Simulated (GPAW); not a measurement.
**A GW run on BO (GaSe-type monolayer) in GPAW, with inputs changed**

Aim: change inputs of a GW run on BO (GaSe-type monolayer) and see what moves.

Program: GPAW 26.7.0. Level of theory: LDA and many-body steps on it, plane waves. Results are calculated unless marked as measured.

## (1) The structure

The cell holds 4 atoms: 2 B and 2 O. Its edges and angles: a = 2.404 Å, b = 2.404 Å, c = 13.800 Å, α = 90.0°, β = 90.0°, γ = 120.0°. Vacuum lies along c.

As a file:

```xyz
4
Lattice="2.4044 0.0000 0.0000 -1.2022 2.0823 0.0000 0.0000 0.0000 13.8000" Properties=species:S:1:pos:R:3
B     0.0000    1.3882    7.7810
B     0.0000    1.3882    6.0190
O     1.2022    0.6941    8.3442
O     1.2022    0.6941    5.4558
```

The structure was relaxed with LDA. The runs that relaxed it are not among those shown.

## (2) Base

This step: GPAW 26.7.0; G0W0 on LDA, plane waves, PAW.

Now the one-shot GW correction: screening in the RPA, then the self-energy of the levels asked for.

run.py reads:

```python
import json
import numpy as np
from gpaw.mpi import world
from gpaw.response.g0w0 import G0W0

gw = G0W0('full.gpw',
    filename='gw',
    kpts=[0, 6, 11, 12],
    bands=(7, 11),
    ecut=30,
    nbands=25,
    truncation='2D',
    integrate_gamma='sphere',
    q0_correction=True,
    frequencies={'type': 'nonlinear', 'domega0': 0.15, 'omega2': 15.0},
    eta=0.1,
    nblocksmax=True)
gw.calculate()
res = {mode: {k: v for k, v in r.items() if k != 'sigma_eskwn'}
       for mode, r in gw.all_results.items()}

if world.rank == 0:
    with open('result.json', 'w') as f:
        json.dump(res, f, default=lambda x: x.tolist())
```

On the command line:

```sh
> mpirun -n 8 gpaw python run.py
```

Numbers of over 12 decimals in the logs are rounded to 6 here.

The log of the run:

```text
Using integrator: PointIntegrator
NonLinearFrequencyDescriptor(from 0.000 to 49.146 eV, 140 points)
Nonperiodic BCs:  [False False  True]
Using integrator: PointIntegrator
NonLinearFrequencyDescriptor(from 0.000 to 49.146 eV, 140 points)
Nonperiodic BCs:  [False False  True]
Applying analytical 2D correction to W:
    Evaluating Gamma point contribution to W on a 15x15x1 grid
  ___  _ _ _
 |   || | | |
 | | || | | |
 |__ ||_____|
 |___|

BZ k-points: Symmetries present (total): 12

  [... matrices ...]
225 k-points: 15 x 15 x 1 Monkhorst-Pack grid
27 k-points in the irreducible part of the Brillouin zone
       k-points in crystal coordinates                weights
   0:     0.00000000    0.00000000    0.00000000          1/225
   1:     0.06666667    0.00000000    0.00000000          6/225
   2:     0.13333333   -0.06666667    0.00000000          6/225
   3:     0.13333333    0.00000000    0.00000000          6/225
   4:     0.20000000   -0.06666667    0.00000000         12/225
   5:     0.20000000    0.00000000    0.00000000          6/225
   6:     0.26666667   -0.13333333    0.00000000          6/225
   7:     0.26666667   -0.06666667    0.00000000         12/225
   8:     0.26666667    0.00000000    0.00000000          6/225
   9:     0.33333333   -0.13333333    0.00000000         12/225
          ...
  26:     0.46666667    0.46666667    0.00000000          6/225

Distributing spins, k-points and bands (1 x 4 x 4) over 2 processes
Number of blocks: 4

Quasi particle states:
k-points (IBZ indices): [0, 6, 11, 12]
Band range: (7, 11)
  [... matrices ...]
Computational parameters:
Plane wave cut-off: 30 eV
Number of bands: 25
Coulomb cutoff: 2D
Broadening: 0.1 eV

fxc modes: GW
Kernel: RPA
Using full-frequency real axis integration
Summing all q:

Calculating screened Coulomb potential
2D Coulomb truncation
NonLinearFrequencyDescriptor(from 0.000 to 49.146 eV, 140 points)
Removing empty qpoint cache files...

Calculating chi0 body with:
    Ground state adapter containing:
    Number of spins: 1
    Number of kpoints: 225
    Number of irreducible kpoints: 27
    Number of completely occupied states: 9
    Number of partially occupied states: 9
    Occupied states memory: 2.1533203125 M / cpu

    Linear response parametrization:
    q_c: [0.0, 0.0, 0.0]
    Number of frequency points: 140
    Planewave cutoff: 30.0
    Number of bands: 25
    Number of planewaves: 13
    Broadening (eta): 0.1
    comm.size: 8
    kncomm.size: 2
    blockcomm.size: 4

    Memory estimate of potentially large arrays:
        chi0_wGG: 0.090256 M / cpu
Integrating chi0 body.

Symmetries of q_c:
    Direct symmetries (Uq -> q): 12
    Indirect symmetries (TUq -> q): 12
In total 24 allowed symmetries.

  [... matrices ...]
27 groups of equivalent kpoints. 88.0% reduction.

Integral kind: spectral function
Integrating chi0 head and wings.

Symmetries of q_c:
    Direct symmetries (Uq -> q): 12
    Indirect symmetries (TUq -> q): 12
In total 24 allowed symmetries.

  [... matrices ...]
27 groups of equivalent kpoints. 88.0% reduction.

Integral kind: spectral function wings
65.583461s |

Calculating chi0 body with:
    Ground state adapter containing:
    Number of spins: 1
    Number of kpoints: 225
    Number of irreducible kpoints: 27
    Number of completely occupied states: 9
    Number of partially occupied states: 9
    Occupied states memory: 2.1533203125 M / cpu

[... the further q-points ...]

Results:
f:      Occupation numbers
eps:     KS-eigenvalues [eV]
vxc:     KS vxc [eV]
exx:     Exact exchange [eV]
sigma:   Self-energies [eV]
dsigma:  Self-energy derivatives
Z:       Renormalization factors
qp:      QP-energies [eV]

k-point 0 (0): (0.000, 0.000, 0.000)                GW
band       f     eps     vxc     exx   sigma  dsigma       Z      qp
                                                                   GW
   7   1.000  -4.807 -22.118 -27.097   3.695  -0.196   0.836  -5.881
   8   1.000  -1.595 -17.849 -22.058   2.964  -0.200   0.833  -2.631
   9   0.000   5.068  -2.659  -1.258  -0.910  -0.059   0.944   5.532
  10   0.000   5.242  -4.478  -2.050  -1.403  -0.082   0.924   6.189

k-point 1 (6): (0.267, -0.133, 0.000)                GW
band       f     eps     vxc     exx   sigma  dsigma       Z      qp
                                                                   GW
   7   1.000  -5.851 -20.270 -26.494   4.221  -0.237   0.808  -7.471
   8   1.000  -1.269 -18.566 -22.717   3.040  -0.193   0.838  -2.200
[...]
k-point 2 (11): (0.333, 0.000, 0.000)                GW
band       f     eps     vxc     exx   sigma  dsigma       Z      qp
                                                                   GW
[...]
k-point 3 (12): (0.333, 0.333, 0.000)                GW
band       f     eps     vxc     exx   sigma  dsigma       Z      qp
                                                                   GW
[...]
8   1.000  -2.753 -15.088 -18.869   2.907  -0.211   0.826  -3.474
   9   0.000   3.657 -14.710  -9.223  -2.318  -0.169   0.855   6.367
  10   0.000   8.638 -16.903  -9.569  -3.334  -0.263   0.792  11.804
```

The job ended after 54 s (8 MPI ranks of Intel Xeon Platinum 8488C (Sapphire Rapids), shared host; peak memory 3.2 GiB).

Numbers from this step:

- G0W0 gap on the mesh: 7.731 eV
- least direct G0W0 gap on the computed points: 8.163 eV
- Z at the valence top: 0.8380
- Z at the conduction bottom: 0.9443
- starting gap on the mesh: 4.925 eV
- k of the valence top: 0.2667, -0.1333, 0
- k of the conduction bottom: 0, 0, 0

The gap on the mesh goes from 4.93 eV to 7.73 eV, a correction of +2.81 eV.

## (3) Point outside the list

run.py: that of step 2 with these lines changed.

```diff
@@ -7,6 +7,6 @@
     filename='gw',
-    kpts=[0, 6, 11, 12],
+    kpts=[32],
     bands=(7, 11),
-    ecut=30,
-    nbands=25,
+    ecut=40,
+    nbands=39,
     truncation='2D',
```

On the command line:

```sh
> mpirun -n 8 gpaw python run.py
```

The log of the run:

```text
Using integrator: PointIntegrator
NonLinearFrequencyDescriptor(from 0.000 to 61.556 eV, 153 points)
Nonperiodic BCs:  [False False  True]
Using integrator: PointIntegrator
NonLinearFrequencyDescriptor(from 0.000 to 61.556 eV, 153 points)
Nonperiodic BCs:  [False False  True]
Applying analytical 2D correction to W:
    Evaluating Gamma point contribution to W on a 15x15x1 grid
  ___  _ _ _
 |   || | | |
 | | || | | |
 |__ ||_____|
 |___|

--- the script ended with ---
IndexError: index 32 is out of bounds for axis 0 with size 27
```

It took 14 s on 8 MPI ranks; peak memory 1.5 GiB.

The run stopped with an error after 14 s.

The program's words: IndexError: index 32 is out of bounds for axis 0 with size 27

The fault put into this input: point outside the list.

## (4) Side by side

Times are wall times on 8 MPI ranks of Intel Xeon Platinum 8488C (Sapphire Rapids), shared host, good to a factor of about two.

```tsv
run	mesh	bands	screening cutoff (eV)	DFT gap (eV)	gap on the mesh (eV)	direct (eV)	time
base	15×15×1	25	30	4.925	7.731	8.163	54 s
```

## (5) Results

```yaml
base: 7.731 eV
known_limits: not at the basis limit
```

**Reading.** Bands and cutoff are finite, so the gap is not at the basis limit. The miss can reach some tenths of an eV and take either sign; the mesh is an error of its own. These stock PAW sets were not made for GW. Mesh or cutoff lie under what a gap needs, so these runs test behaviour and cost; their gaps are not to be quoted.

[Paths, hosts, dates, memory and timing lines, banners, echoed tables and standing remarks are left out of the program output.]

[Logs are printed without paths, hosts, clocks, repeated set-up lines and the standing remarks that a program may print on its own settings, such as how far it seeks lower states.]

[Runs of the session that timed out or met a known fault of the program may be left out.]

[Hosts, paths, dates, database ids (printed as entryN), source tags and the programs' standing remarks are cut or masked in the printed files.]
